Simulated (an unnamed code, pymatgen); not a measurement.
# Diffraction from Ba₂CaS₃ with vacancies on the Ba site 1

```cif
data_sample
_cell_length_a 4.37191
_cell_length_b 4.37191
_cell_length_c 10.76111
_cell_angle_alpha 90.0000
_cell_angle_beta 90.0000
_cell_angle_gamma 120.0000
_space_group_name_H-M_alt 'P-3m1'
_space_group_IT_number 164
loop_
_space_group_symop_operation_xyz
  'x,y,z'
  '-x,-y,-z'
  '-y,x-y,z'
  'y,-x+y,-z'
  '-x+y,-x,z'
  'x-y,x,-z'
  'y,x,-z'
  '-y,-x,z'
  'x-y,-y,-z'
  '-x+y,y,z'
  '-x,-x+y,-z'
  'x,x-y,z'
loop_
_atom_site_label
_atom_site_type_symbol
_atom_site_fract_x
_atom_site_fract_y
_atom_site_fract_z
_atom_site_occupancy
  Ba1 Ba 0.666667 0.333333 0.32200 1
  Ca1 Ca 0.000000 0.000000 0.000000 1
  S1 S 0.000000 0.000000 0.500000 1
  S2 S 0.666667 0.333333 0.85585 1
```

The structure is made up (other elements in a known structure type) and was relaxed with DFT (PBE) in that symmetry; it need not be stable.

Calculated pattern (pymatgen): kinematic powder X-ray diffraction, neutral independent atoms without anomalous dispersion, Lorentz-polarisation factor of an unpolarised beam without monochromator, no thermal factor. In this Laue class inequivalent planes fall at the same angle; a line is named by one strong member, which may differ between radiations.

Radiation: Co Kα (mean) X-rays, λ = 1.79026 Å; lines of intensity 0.1 or more. Sites are counted in the order of the table. The series: vacancies on the Ba site 1. At x = 0.3 the mixed sites hold 0.7 Ba (multiplicity 2), and the other members scale with x.

The cell is held, so positions stay and only intensities move (strongest line of each pattern = 100).

```
2θ (°)  hkl  x = 0    0.1    0.3
 19.15  002    7.6    6.1    3.0
 27.35  100    7.8    6.5    3.7
 28.90  003   11.9   10.4    7.1
 29.03  101   46.4   40.3   26.9
 33.61  012  100.0  100.0  100.0
 38.87  004    0.3    0.2    0.1
 40.21  103    9.7    8.7    6.7
 48.18  104   34.7   34.1   33.0
 48.35  110   35.0   35.1   35.2
 49.15  005    2.9    2.7    2.2
 49.40  111    1.8    1.4    0.6
 52.46  112    3.8    3.1    1.7
 56.44  200    1.1    1.0    0.6
 57.16  015    5.9    5.3    4.1
 57.31  113   11.6   10.3    7.2
 57.38  021    7.5    6.6    4.6
 59.88  006    4.8    4.8    4.8
 60.17  202   18.2   18.1   17.9
 63.69  114    0.4    0.3    0.2
 64.64  023    2.5    2.2    1.7
```

Among lines that reach an intensity of 2 and stay in both lists, at x = 0.3 002 falls most (7.6 to 3.0). Each list is scaled to its own strongest line, so a change of that line moves all others; ratios of lines are what counts.

Q: Read x from I(110) = 35.17, I(002) = 4.54.

The ratio I(110)/I(002) runs 4.613 at 0, 5.771 at 0.1, 11.669 at 0.3. The sample's 7.747 interpolates to 0.184 on a logarithmic scale of the ratio; the value used was 0.2, and the gap shows how far the curve bends between the points.

The same ends with neutrons of λ = 2.0775 Å (isotropic B of 0.39 Å² (Ba), 0.43 Å² (Ca) and 0.46 Å² (S)), 2θ from 5° to 90°, the lines of either list (24 at most); a dash means under 0.1:

```
2θ (°)  hkl  x = 0    0.3
 11.08  001    0.6    5.0
 22.26  002      -    0.8
 31.85  100      -    0.5
 33.67  003    3.6    1.4
 33.82  101   10.7    3.6
 39.20  012  100.0  100.0
 47.02  103    4.2    4.3
 56.54  104   48.2   48.8
 56.74  110   53.7   53.6
 57.72  005    1.6    0.9
 58.01  111    0.2    1.3
 61.72  112      -    0.7
 66.56  200      -    0.1
 67.44  105    6.0    5.3
 67.62  113    6.5    2.6
 67.72  021    3.2    1.1
 70.78  006    9.8    9.7
 71.14  202   36.9   36.8
 75.51  114      -    0.1
 76.69  023    1.9    2.0
 79.71  106    0.1    1.1
 84.28  024   27.3   27.6
 85.02  007    1.0    1.3
 85.27  115    5.4    3.2
```

Wall times in the study that this comes from, which may hold more runs than are used here (Ba2CaS3), all on 4 threads of Arm Neoverse V2, shared host:

| program | run | level | atoms | k-mesh | cutoff | runs | wall time |
| --- | --- | --- | --- | --- | --- | --- | --- |
| pymatgen | X-ray powder pattern | – | – | – | – | 3 | 1.1 to 1.2 s each |
| pymatgen | neutron powder pattern | – | – | – | – | 2 | 1.2 s each |
| unnamed code | cell relaxation | PBE | 6 | 8×8×3 | 420 eV | 1 | 8.1 s |

[Logs are printed without paths, hosts, clocks, repeated set-up lines and the standing remarks that a program may print on its own settings, such as how far it seeks lower states.]

[A formula made up here can match a known compound.]
